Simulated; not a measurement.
# 1T-IrSeTe bilayer (AA) in a perpendicular field, part 2 of 3

What dipole does a perpendicular field induce in the 1T-IrSeTe bilayer (AA)? A positive field points along +c.

Plane-wave DFT, LDA, built-in PAW (the session's first sound run).

So far. Step 2 (Relaxation): The lattice constant a goes from 3.685 to 3.767 Å.

**3. Atoms held, field 0, start network**

A sawtooth potential applies the field, turning back in the middle of the vacuum. With the dipole correction the typed value is the field outside the slab. The induced dipole is small, so the SCF threshold is tight.

The cell differs from the one that the last finished run ended in (c 49.006 → 25.717 Å).

The input, input.yaml:

```yaml
crystal:
  lattice:
    - [3.7671714727, 0.0, 0.0]
    - [-1.8835857364, 3.2624661958, 0.0]
    - [0.0, 0.0, 25.7174503669]
  atoms:
    - { symbol: Te, position: [0.6666666667, 0.3333333333, 0.3499569309] }
    - { symbol: Ir, position: [0.0, 0.0, 0.4061720167] }
    - { symbol: Se, position: [0.3333333333, 0.6666666667, 0.4534566231] }
    - { symbol: Te, position: [0.6666666667, 0.3333333333, 0.5470487253] }
    - { symbol: Ir, position: [0.0, 0.0, 0.6047650837] }
    - { symbol: Se, position: [0.3333333333, 0.6666666667, 0.6500430691] }
kpoints:
  mp_grid: { grid: [18, 18, 1] }
  band_path:
    path: [[0, 0, 0], [0.5, 0, 0], [0.33333333, 0.33333333, 0], [0, 0, 0]]
    npoints: 16
hamiltonian:
  xc: lda
scf:
  occupations: { method: fermi_dirac, width: 0.05 }
  convergence: { dr2_threshold: 1.0e-10 }
efield:
  axis: 3
  dipole_correction: true
  ramp_position: 0.97
  ramp_width: 0.06
  amplitude: 0
output:
  dos: { projected: true, e_range: [-6, 5] }
  bader: true
  write_potential: true
  write_density: true
  volumetric_format: npy
  elf: true
```

Command:

```sh
dft run input.yaml --threads 4 --pin off --max-ram 12288MiB --backend cpu --events-out ev --progress --plain --runs-dir out
```

Numbers of over 12 decimals in the logs are rounded to 6 here.

Output:

```text
[...]
Crystal: 6 atoms, lattice volume = 316.074 Å³
Basis set: ecut = 420 eV, 6217 PW (Γ)
Bands: 59, of which v1, the nominal top of the filled ones, is band 49 counted from 1 (48 counted from 0)
Symmetry: 6 space group operations
[...]
k-points: 37 of 324 (time reversal used)
[...]
SCF iter   1: F=—  HF=-47748.720852 eV  |F-HF|=—  |Δ(HF+E_count)|=         —  Δρ=5.63e-3  dr2=1.28e0  ethr=1.77e-3  p=-0.041 e·Å  D=-2.33e-2 V/Å  ΔV_dip=0.60 eV  dr2_dipole=5.05e-1  V_vac-E_F(+/−)=5.50/4.90 eV  ⟨swp⟩=8.4  Hψ=9277  notcnv=0  defer=44
efield: sawtooth ramp at fractional position 0.9700 (set: `efield.ramp_position`, or a place that a band, a saddle search or an elastic batch's reference lends), width 0.0600; the density the first Hamiltonian is built on has a dipole p = -0.041 e·Å; the dipole correction subtracts the counter field D = -2.33e-2 V/Å, which shifts the + side's vacuum level by +0.60 eV against the − side's; the planar-averaged density in the ramp window peaks in size at 1.9e-5 e/Å³
[...]
SCF iter   2: F=—  HF=-47748.688099 eV  |F-HF|=—  |Δ(HF+E_count)|=   3.28e-2  Δρ=2.76e-3  dr2=2.72e-1  ethr=1.31e-3  p=-0.011 e·Å  D=-6.27e-3 V/Å  ΔV_dip=0.16 eV  dr2_dipole=7.39e-2  V_vac-E_F(+/−)=5.22/5.06 eV  ⟨swp⟩=2.0  Hψ=2679  notcnv=0  defer=171
[...]
SCF iter  11: F=-47748.677278 eV  HF=-47748.677278 eV  |F-HF|=3.20e-10  |Δ(HF+E_count)|=  5.02e-10  Δρ=6.46e-8  dr2=2.12e-11  ethr=1.00e-12  p=-0.010 e·Å  D=-5.46e-3 V/Å  ΔV_dip=0.14 eV  dr2_dipole=2.88e-13  V_vac-E_F(+/−)=5.20/5.06 eV  ⟨swp⟩=13.7  Hψ=7590  notcnv=0
SCF 1 converged in 11 iterations: F = -47748.677278 eV  dr2 = 2.12e-11
[...]
NSCF: frozen V_eff on 49 k-points
efield: sawtooth ramp at fractional position 0.9700 (kept from the solve that this one continues, or follows in the run), width 0.0600; the density the first Hamiltonian is built on has a dipole p = -0.010 e·Å; the dipole correction subtracts the counter field D = -5.46e-3 V/Å, which shifts the + side's vacuum level by +0.14 eV against the − side's; the planar-averaged density in the ramp window peaks in size at 1.4e-5 e/Å³
[...]
SCF converged after 11 iterations
Free energy (F): -47748.677278 eV
[...]
Internal energy: -47748.642046 eV  (E = F + TS)
E sigma→0 (E₀):  -47748.659662 eV
Entropy (-TS):   -0.035232 eV (-5.872 meV/atom)
Fermi energy:    2.408327 eV
Dipole field:    D = -0.005455 V/Å  (p = -0.009528 e·Å, saw-weighted, corrected)
Work function:   Φ+ = 5.1991 eV   Φ− = 5.0588 eV
Levels:          The Fermi level and band energies are counted from a zero that moves with the ramp; work functions are not
[...]
--- Band table (eV; the first three rows and the last of 37) ---
  k-point 0: bands = [... 45 lower, 2.0981, 2.0981, 2.5029, 2.5029, 3.0637, 5.4836, 5.4836, 6.1382, ... 6 higher]
  k-point 1: bands = [... 45 lower, 2.0999, 2.1284, 2.5272, 2.5275, 3.2862, 5.1263, 5.3917, 5.7868, ... 6 higher]
  k-point 2: bands = [... 45 lower, 2.0024, 2.1804, 2.5744, 2.5935, 3.4820, 4.6777, 5.1532, 5.1864, ... 6 higher]
  k-point 36: bands = [... 45 lower, 0.7888, 1.3975, 1.7514, 1.8386, 2.1576, 3.5825, 4.5609, 4.6110, ... 6 higher]
--- Bader charges: 6 sites ---
  site symbol  charge [e]  shift [e]
     0     Te      0.2647     0.0008
     1     Ir     -0.2126     0.0028
     2     Se     -0.1466     0.0021
     3     Te      0.3387     0.0005
     4     Ir     -0.2002     0.0028
     5     Se     -0.0440     0.0023
  estimated error of the sums over rays = 5.3e-4 e
```

The job ended after 35 s (4 threads of Intel Xeon Platinum 8375C at 2.90GHz (Ice Lake), shared host; peak memory 1.3 GiB).

In the SCF lines HF is the Harris–Foulkes energy and dr2 the Hartree energy of the density residual, in eV; the loop may stop once dr2 is under the threshold and the program's other checks hold. Hψ counts applications of the Hamiltonian.

This step gave:

| Item | Value |
| --- | --- |
| energy at zero smearing | -47748.6597 eV |
| work function, upper face | 5.199 eV |
| work function, lower face | 5.059 eV |
| dipole along the normal | -0.009528 e·Å |
| step between the vacuum levels | 0.1403 eV |

Running mean over a fixed 2.7 Å (it still follows the layers) of the planar mean; the ramp of the sawtooth is left out. Table of electron's electrostatic potential energy less the Fermi level by z:

z (Å), electron's electrostatic potential energy less the Fermi level (eV) and a bar from the least value:
```
      3.5       5.06 ##############################
      4.0       5.06 ##############################
      4.5       5.06 ##############################
      5.0       5.05 ##############################
      5.5       5.04 ##############################
      6.0       4.97 #############################
      6.5       4.71 #############################
      7.0       3.79 ###########################
      7.5       2.59 ########################
      8.0       1.59 #####################
      8.5      -0.41 #################
      9.0      -3.07 ##########
      9.5      -5.51 #####
     10.0      -6.68 ##
     10.5      -7.35 
     11.0      -7.12 #
     11.5      -5.27 #####
     12.0      -3.15 ##########
     12.5      -1.65 ##############
     13.0      -0.72 ################
     13.5      -1.13 ###############
     14.0      -2.83 ###########
     14.5      -5.27 #####
     15.0      -6.70 ##
     15.5      -7.44 
     16.0      -7.39 
     16.5      -5.59 ####
     17.0      -2.72 ###########
     17.5       0.26 ##################
     18.0       2.40 #######################
     18.5       3.90 ###########################
     19.0       4.87 #############################
     19.5       5.13 ##############################
     20.0       5.18 ##############################
     20.5       5.20 ##############################
     21.0       5.20 ##############################
     21.5       5.20 ##############################
     22.0       5.20 ##############################
     22.5       5.20 ##############################
```

The density of states has structure finer than the step of the table below, so its rows give means over 0.2 eV, whole bins alone (the curve runs from -6 to 1.99 eV). Peaks (eV: height): -5.92: 17.2, -4.68: 16.3, -4.54: 11.9, -3.90: 11.0, -3.49: 11.5, -1.70: 12.9, -1.62: 22.4.

Density of states against energy, zero at the Fermi level; means over each step:

```csv
energy (eV),density of states (states/eV a cell)
-5.8,2.46
-5.6,2.41
-5.4,4.82
-5.2,5.09
-5.0,6.62
-4.8,7.26
-4.6,10.0
-4.4,6.57
-4.2,3.65
-4.0,4.34
-3.8,1.68
-3.6,6.27
-3.4,6.31
-3.2,4.74
-3.0,4.91
-2.8,4.82
-2.6,4.69
-2.4,5.06
-2.2,2.70
-2.0,2.71
-1.8,7.96
-1.6,10.5
-1.4,5.03
-1.2,6.17
-1.0,6.76
-0.8,4.67
-0.6,5.27
-0.4,5.25
-0.2,5.31
0.0,3.81
0.2,4.16
0.4,1.46
0.6,0.825
0.8,0.601
1.0,0.838
1.2,0.336
1.4,0.862
1.6,3.81
1.8,2.17
```

Projected DOS per atom over height of the atomic layer and energy from the Fermi level. Layers: Te Ir Se Te Ir Se from below.

Ten even steps from '0' (0.04 states/eV) to '9' (3.29 states/eV), each cell a mean:
```
110010
010000
000000
000000
000011
111122
242132
131131
251242
180150
170190
120110
241131
131141
121241
232121
220122
243133
253163
222143
112211
012211
```
Columns: height of the atomic layer (Å) from 9 to 16.7 (not evenly spaced); rows upwards: energy from the Fermi level (eV) from -5.96 to 1.96.

Electronic bands along the path, in eV, zero at the Fermi level:

```csv
point,band 47,band 48,band 49,band 50,band 51,band 52,band 53,band 54
Γ,-0.31,0.09,0.09,0.66,3.08,3.08,3.73,3.73
halfway,-0.44,-0.14,-0.03,0.40,1.50,2.43,2.53,3.28
M,-1.47,-1.45,-1.34,-0.93,2.28,2.51,3.24,3.53
halfway,-1.28,-1.06,-0.59,-0.34,1.82,2.00,2.53,3.40
K,-1.01,-0.66,-0.57,-0.25,1.17,2.15,2.20,3.39
halfway,-0.61,-0.32,0.02,0.44,1.85,1.98,2.06,3.05
Γ,-0.31,0.09,0.09,0.66,3.08,3.08,3.73,3.73
```

Valence density in the ca plane at fractional y = 0.000, with atoms of Ir within 0.2 Å of it. It is the smooth field of the valence electrons, not physical close to the nuclei.

Values in e/Å³, 6 rows by 16 columns, each cell a mean:
```
0.0 0.0 0.0 0.0 0.0 0.1 0.8 6.0 1.4 0.1 0.1 0.5 5.6 2.0 0.1 0.0
0.0 0.0 0.0 0.0 0.0 0.1 0.4 0.8 0.4 0.1 0.1 0.3 0.8 0.5 0.1 0.0
0.0 0.0 0.0 0.0 0.0 0.2 0.3 0.2 0.3 0.2 0.2 0.4 0.2 0.3 0.2 0.0
0.0 0.0 0.0 0.0 0.0 0.2 0.3 0.3 0.3 0.2 0.2 0.3 0.3 0.3 0.2 0.0
0.0 0.0 0.0 0.0 0.0 0.1 0.4 1.9 0.5 0.1 0.1 0.3 1.8 0.7 0.1 0.0
0.0 0.0 0.0 0.0 0.0 0.1 1.1 7.6 1.9 0.1 0.1 0.6 7.1 2.7 0.1 0.0
```
Columns run along c (16.0 Å, from fractional 0.12 to 0.74 of the cell), rows up along a (3.8 Å). Atoms in or near the plane, at fractional coordinates: Ir at (0.41, 0.00), Ir at (0.60, 0.00).

Electrostatic potential energy in the ca plane at fractional y = 0.000, with atoms of Ir within 0.2 Å of it. With pseudopotentials it is smooth inside the atoms' cores, unlike the true potential.

Values in eV, 6 rows by 16 columns, each cell a mean:
```
  8   8   8   8   7   7   7   4 -39 -37   4   7   4 -32 -43   3
  8   8   8   8   7   7   5   2  -5  -5   4   5   2  -4  -6   4
  8   8   8   8   7   7   4  -5   2   3   1   3  -5   2   3   1
  8   8   8   8   7   7   4  -3   2   2   2   4  -3   1   2   2
  8   8   8   8   7   7   6   3 -15 -14   5   6   3 -12 -17   4
  8   8   8   8   7   7   7   3 -44 -42   4   7   4 -38 -48   2
```
Columns run along c (16.0 Å, from fractional 0.07 to 0.69 of the cell; values clipped at the 3rd and 97th percentile), rows up along a (3.8 Å). Atoms in or near the plane, at fractional coordinates: Ir at (0.41, 0.00), Ir at (0.60, 0.00).

ELF in the ca plane at fractional y = 0.000, with atoms of Ir within 0.2 Å of it. It is the smooth field of the valence electrons, not physical close to the nuclei.

Ten even steps from '0' (0.00) to '9' (0.69), each cell a mean:
```
00000000000000000002347989854200013469898542
00000000000000000123454687443210134446875443
00000000000000013456665444455421356654444565
00000000000000136898776434578633577764346788
00000000000001258998766423688744677664246889
00000000000000247998766433688743677664346888
00000000000000124677776444567522467764445676
00000000000000001234554565444311245545664443
00000000000000000012345899643200023458997442
00000000000000000001348968964200013479689642
```
Columns run along c (16.0 Å, from fractional 0.07 to 0.69 of the cell), rows up along a (3.8 Å). Atoms in or near the plane, at fractional coordinates: Ir at (0.41, 0.00), Ir at (0.60, 0.00).

The work function of the upper face is 5.20 eV.

**4. Single point, field 0.03 V/Å**

input.yaml, as its differences from that of step 3:

```diff
@@ -27,6 +27,4 @@
   ramp_width: 0.06
-  amplitude: 0
+  amplitude: 0.03
 output:
-  dos: { projected: true, e_range: [-6, 5] }
-  bader: true
   write_potential: true
@@ -34,2 +32 @@
   volumetric_format: npy
-  elf: true
```

Output:

```text
[...]
Crystal: 6 atoms, lattice volume = 316.074 Å³
Basis set: ecut = 420 eV, 6217 PW (Γ)
Bands: 59, of which v1, the nominal top of the filled ones, is band 49 counted from 1 (48 counted from 0)
Symmetry: 6 space group operations
[...]
k-points: 37 of 324 (time reversal used)
[...]
k-point 0: bands = [... 45 lower, 2.0958, 2.0958, 2.5007, 2.5007, 3.0614, 5.4812, 5.4812, 6.1317, ... 6 higher]
  k-point 1: bands = [... 45 lower, 2.0983, 2.1261, 2.5250, 2.5261, 3.2838, 5.1240, 5.3892, 5.7842, ... 6 higher]
  k-point 2: bands = [... 45 lower, 1.9993, 2.1782, 2.5722, 2.5933, 3.4796, 4.6755, 5.1506, 5.1840, ... 6 higher]
  k-point 36: bands = [... 45 lower, 0.7867, 1.3950, 1.7493, 1.8353, 2.1560, 3.5789, 4.5594, 4.6083, ... 6 higher]
[key lines of the parts left out:]
SCF converged after 12 iterations
Free energy (F): -47748.677306 eV
Fermi energy:    2.406260 eV
Dipole field:    D = 0.006500 V/Å  (p = 0.011354 e·Å, saw-weighted, corrected)
```

Elapsed: 23 s, on 4 threads; peak memory 1.2 GiB.

The dipole is 0.0114 e·Å, 0.0209 e·Å from its value without field.

**5. Atoms held, field -0.03 V/Å**

input.yaml, as its differences from that of step 4:

```diff
@@ -27,3 +27,3 @@
   ramp_width: 0.06
-  amplitude: 0.03
+  amplitude: -0.03
 output:
```

Output:

```text
[...]
Crystal: 6 atoms, lattice volume = 316.074 Å³
Basis set: ecut = 420 eV, 6217 PW (Γ)
Bands: 59, of which v1, the nominal top of the filled ones, is band 49 counted from 1 (48 counted from 0)
Symmetry: 6 space group operations
[...]
k-points: 37 of 324 (time reversal used)
[...]
k-point 0: bands = [... 45 lower, 2.1003, 2.1003, 2.5050, 2.5050, 3.0660, 5.4859, 5.4859, 6.1407, ... 6 higher]
  k-point 1: bands = [... 45 lower, 2.1014, 2.1306, 2.5288, 2.5293, 3.2884, 5.1284, 5.3940, 5.7893, ... 6 higher]
  k-point 2: bands = [... 45 lower, 2.0054, 2.1826, 2.5766, 2.5937, 3.4844, 4.6797, 5.1557, 5.1888, ... 6 higher]
  k-point 36: bands = [... 45 lower, 0.7907, 1.3999, 1.7534, 1.8418, 2.1592, 3.5859, 4.5624, 4.6137, ... 6 higher]
[key lines of the parts left out:]
SCF converged after 12 iterations
Free energy (F): -47748.677877 eV
Fermi energy:    2.410292 eV
Dipole field:    D = -0.017406 V/Å  (p = -0.030404 e·Å, saw-weighted, corrected)
```

It took 23 s on 4 threads; peak memory 1.2 GiB.

The dipole is -0.0304 e·Å, -0.0209 e·Å from its value without field.

**6. Atoms held, field 0.15 V/Å**

input.yaml, as its differences from that of step 5:

```diff
@@ -25,5 +25,5 @@
   dipole_correction: true
-  ramp_position: 0.97
-  ramp_width: 0.06
-  amplitude: -0.03
+  ramp_position: 0.9572
+  ramp_width: 0.0785
+  amplitude: 0.15
 output:
```

Output:

```text
[...]
Crystal: 6 atoms, lattice volume = 316.074 Å³
Basis set: ecut = 420 eV, 6217 PW (Γ)
Bands: 59, of which v1, the nominal top of the filled ones, is band 49 counted from 1 (48 counted from 0)
Symmetry: 6 space group operations
[...]
k-points: 37 of 324 (time reversal used)
[...]
k-point 0: bands = [... 45 lower, 2.0944, 2.0944, 2.4996, 2.4996, 3.0597, 5.4793, 5.4793, 6.0689, ... 6 higher]
  k-point 1: bands = [... 45 lower, 2.0994, 2.1247, 2.5238, 2.5283, 3.2820, 5.1228, 5.3873, 5.7813, ... 6 higher]
  k-point 2: bands = [... 45 lower, 1.9947, 2.1768, 2.5709, 2.6002, 3.4776, 4.6745, 5.1481, 5.1820, ... 6 higher]
  k-point 36: bands = [... 45 lower, 0.7864, 1.3927, 1.7486, 1.8299, 2.1573, 3.5724, 4.5608, 4.6050, ... 6 higher]
[key lines of the parts left out:]
SCF converged after 12 iterations
Free energy (F): -47748.683680 eV
Fermi energy:    2.405726 eV
Dipole field:    D = 0.054330 V/Å  (p = 0.094901 e·Å, saw-weighted, corrected)
```

The job ended after 23 s (4 threads; peak memory 1.2 GiB; 92 s of CPU time).

The dipole is 0.0949 e·Å, 0.104 e·Å from its value without field.

**7. Single point, field 0.25 V/Å**

input.yaml, as its differences from that of step 6:

```diff
@@ -27,3 +27,3 @@
   ramp_width: 0.0785
-  amplitude: 0.15
+  amplitude: 0.25
 output:
```

Output:

```text
[...]
Crystal: 6 atoms, lattice volume = 316.074 Å³
Basis set: ecut = 420 eV, 6217 PW (Γ)
Bands: 59, of which v1, the nominal top of the filled ones, is band 49 counted from 1 (48 counted from 0)
Symmetry: 6 space group operations
[...]
k-points: 37 of 324 (time reversal used)
[...]
k-point 0: bands = [... 45 lower, 2.0901, 2.0901, 2.4956, 2.4956, 3.0550, 5.4746, 5.4746, 5.9711, ... 6 higher]
  k-point 1: bands = [... 45 lower, 2.0973, 2.1204, 2.5198, 2.5272, 3.2773, 5.1187, 5.3826, 5.7755, ... 6 higher]
  k-point 2: bands = [... 45 lower, 1.9877, 2.1726, 2.5669, 2.6029, 3.4728, 4.6703, 5.1429, 5.1773, ... 6 higher]
  k-point 36: bands = [... 45 lower, 0.7831, 1.3878, 1.7449, 1.8224, 2.1553, 3.5639, 4.5589, 4.5993, ... 6 higher]
[key lines of the parts left out:]
SCF converged after 12 iterations
Free energy (F): -47748.696653 eV
Fermi energy:    2.402244 eV
Dipole field:    D = 0.094222 V/Å  (p = 0.164581 e·Å, saw-weighted, corrected)
```

Wall time 25 s (4 threads); peak memory 1.2 GiB; 98 s of CPU time.

The dipole is 0.165 e·Å, 0.174 e·Å from its value without field.

**8. Single point, field -0.25 V/Å**

input.yaml, as its differences from that of step 7:

```diff
@@ -27,4 +27,6 @@
   ramp_width: 0.0785
-  amplitude: 0.25
+  amplitude: -0.25
 output:
+  dos: { projected: true, e_range: [-6, 5] }
+  bader: true
   write_potential: true
@@ -32 +34,2 @@
   volumetric_format: npy
+  elf: true
```

Output:

```text
[...]
Crystal: 6 atoms, lattice volume = 316.074 Å³
Basis set: ecut = 420 eV, 6217 PW (Γ)
Bands: 59, of which v1, the nominal top of the filled ones, is band 49 counted from 1 (48 counted from 0)
Symmetry: 6 space group operations
[...]
k-points: 37 of 324 (time reversal used)
[...]
k-point 36: bands = [... 45 lower, 0.7885, 1.4014, 1.7519, 1.8488, 2.1543, 3.5949, 4.5568, 4.6170, ... 6 higher]
--- Bader charges: 6 sites ---
  site symbol  charge [e]  shift [e]
     0     Te      0.2839     0.0007
     1     Ir     -0.2151     0.0028
     2     Se     -0.1459     0.0020
     3     Te      0.3378     0.0005
     4     Ir     -0.2000     0.0029
     5     Se     -0.0607     0.0023
  estimated error of the sums over rays = 4.9e-4 e
[key lines of the parts left out:]
SCF converged after 12 iterations
Free energy (F): -47748.701408 eV
Fermi energy:    2.408426 eV
Dipole field:    D = -0.105060 V/Å  (p = -0.183513 e·Å, saw-weighted, corrected)
```

Wall time 38 s (4 threads); peak memory 1.2 GiB; 2.5 min of CPU time.

The dipole is -0.184 e·Å, -0.174 e·Å from its value without field.

**9. Response, atoms held**

This step: plane-wave DFT, LDA, built-in PAW; response to a field along the normal, atoms held.

The dipoles give the slope, and the difference of two potentials shows where the field is screened.

This step gave:

```
equivalent conductor thickness p/(ε₀AE) : 10.25 Å
distance between the outer atoms        : 7.717 Å
```

Dipole of the cell against applied field:

```csv
applied field (V/Å),dipole of the cell (e·Å)
-0.250,-0.184
-0.030,-0.0304
0.000,-0.00953
0.030,0.0114
0.150,0.0949
0.250,0.165
```

Local field over the applied field, running mean. From the potentials at -0.03 and 0.03 V/Å; running mean over 2.5 Å. The local field over applied field by z:

```csv
z (Å),local field over applied field
4.5,0.996
5.0,0.989
5.5,0.971
6.0,0.929
6.5,0.842
7.0,0.704
7.5,0.538
8.0,0.368
8.5,0.214
9.0,0.102
9.5,0.0454
10.0,0.0198
10.5,0.00771
11.0,0.00336
11.5,-5.0e-4
12.0,-0.00442
12.5,-0.00730
13.0,-0.00753
13.5,-0.00586
14.0,-0.00430
14.5,-0.00334
15.0,0.00205
15.5,0.0161
16.0,0.0387
16.5,0.0985
17.0,0.219
17.5,0.380
18.0,0.553
18.5,0.726
19.0,0.866
19.5,0.945
20.0,0.980
20.5,0.993
21.0,0.998
21.5,0.999
```

Electrons, planar mean, per unit field. Table of induced electron density by z:

```csv
z (Å),induced electron density (e/Å³ per V/Å)
4.5,1.8e-5
5.0,5.0e-5
5.5,1.4e-4
6.0,3.7e-4
6.5,8.9e-4
7.0,0.00185
7.5,0.00300
8.0,0.00278
8.5,9.4e-4
9.0,7.0e-4
9.5,3.8e-4
10.0,-4.6e-4
10.5,3.4e-4
11.0,1.7e-5
11.5,1.4e-4
12.0,-6.4e-6
12.5,0
13.0,-8.3e-6
13.5,-1.5e-5
14.0,-5.0e-5
14.5,-4.2e-5
15.0,1.0e-4
15.5,-3.5e-4
16.0,-2.2e-4
16.5,-4.8e-4
17.0,-7.4e-4
17.5,-0.00327
18.0,-0.00324
18.5,-0.00174
19.0,-7.2e-4
19.5,-2.6e-4
20.0,-8.9e-5
20.5,-3.0e-5
21.0,-9.5e-6
21.5,-3.1e-6
```

By hand: between -0.03 and 0.03 V/Å the dipole changes by 0.04176 e·Å, a slope of 0.6960 e·Å²/V. A perfect conductor of thickness t has p = ε₀AEt, so t = 180.95 × 0.6960 / 12.290 = 10.25 Å (e/ε₀ = 180.95 V·Å, A in Å²).

The induced dipole is that of a conductor 10.25 Å thick.

(Part 2 of 3 ends here.)

[Logs are printed without paths, hosts, clocks, repeated set-up lines and the standing remarks that a program may print on its own settings, such as how far it seeks lower states.]

[Hosts, paths, dates, database ids (printed as entryN), source tags and the programs' standing remarks are cut or masked in the printed files.]

[Maps of the electrostatic potential energy from the program leave out the sawtooth potential of an applied field or a dipole correction, so their vacuum need not be flat; planar profiles and work functions include it.]

[The density of states shown here was stored with 400 of the rows of the run's finer table, so its peaks can read low, often by over a quarter, or be missed, and its means over a window can be off by a tenth or more.]
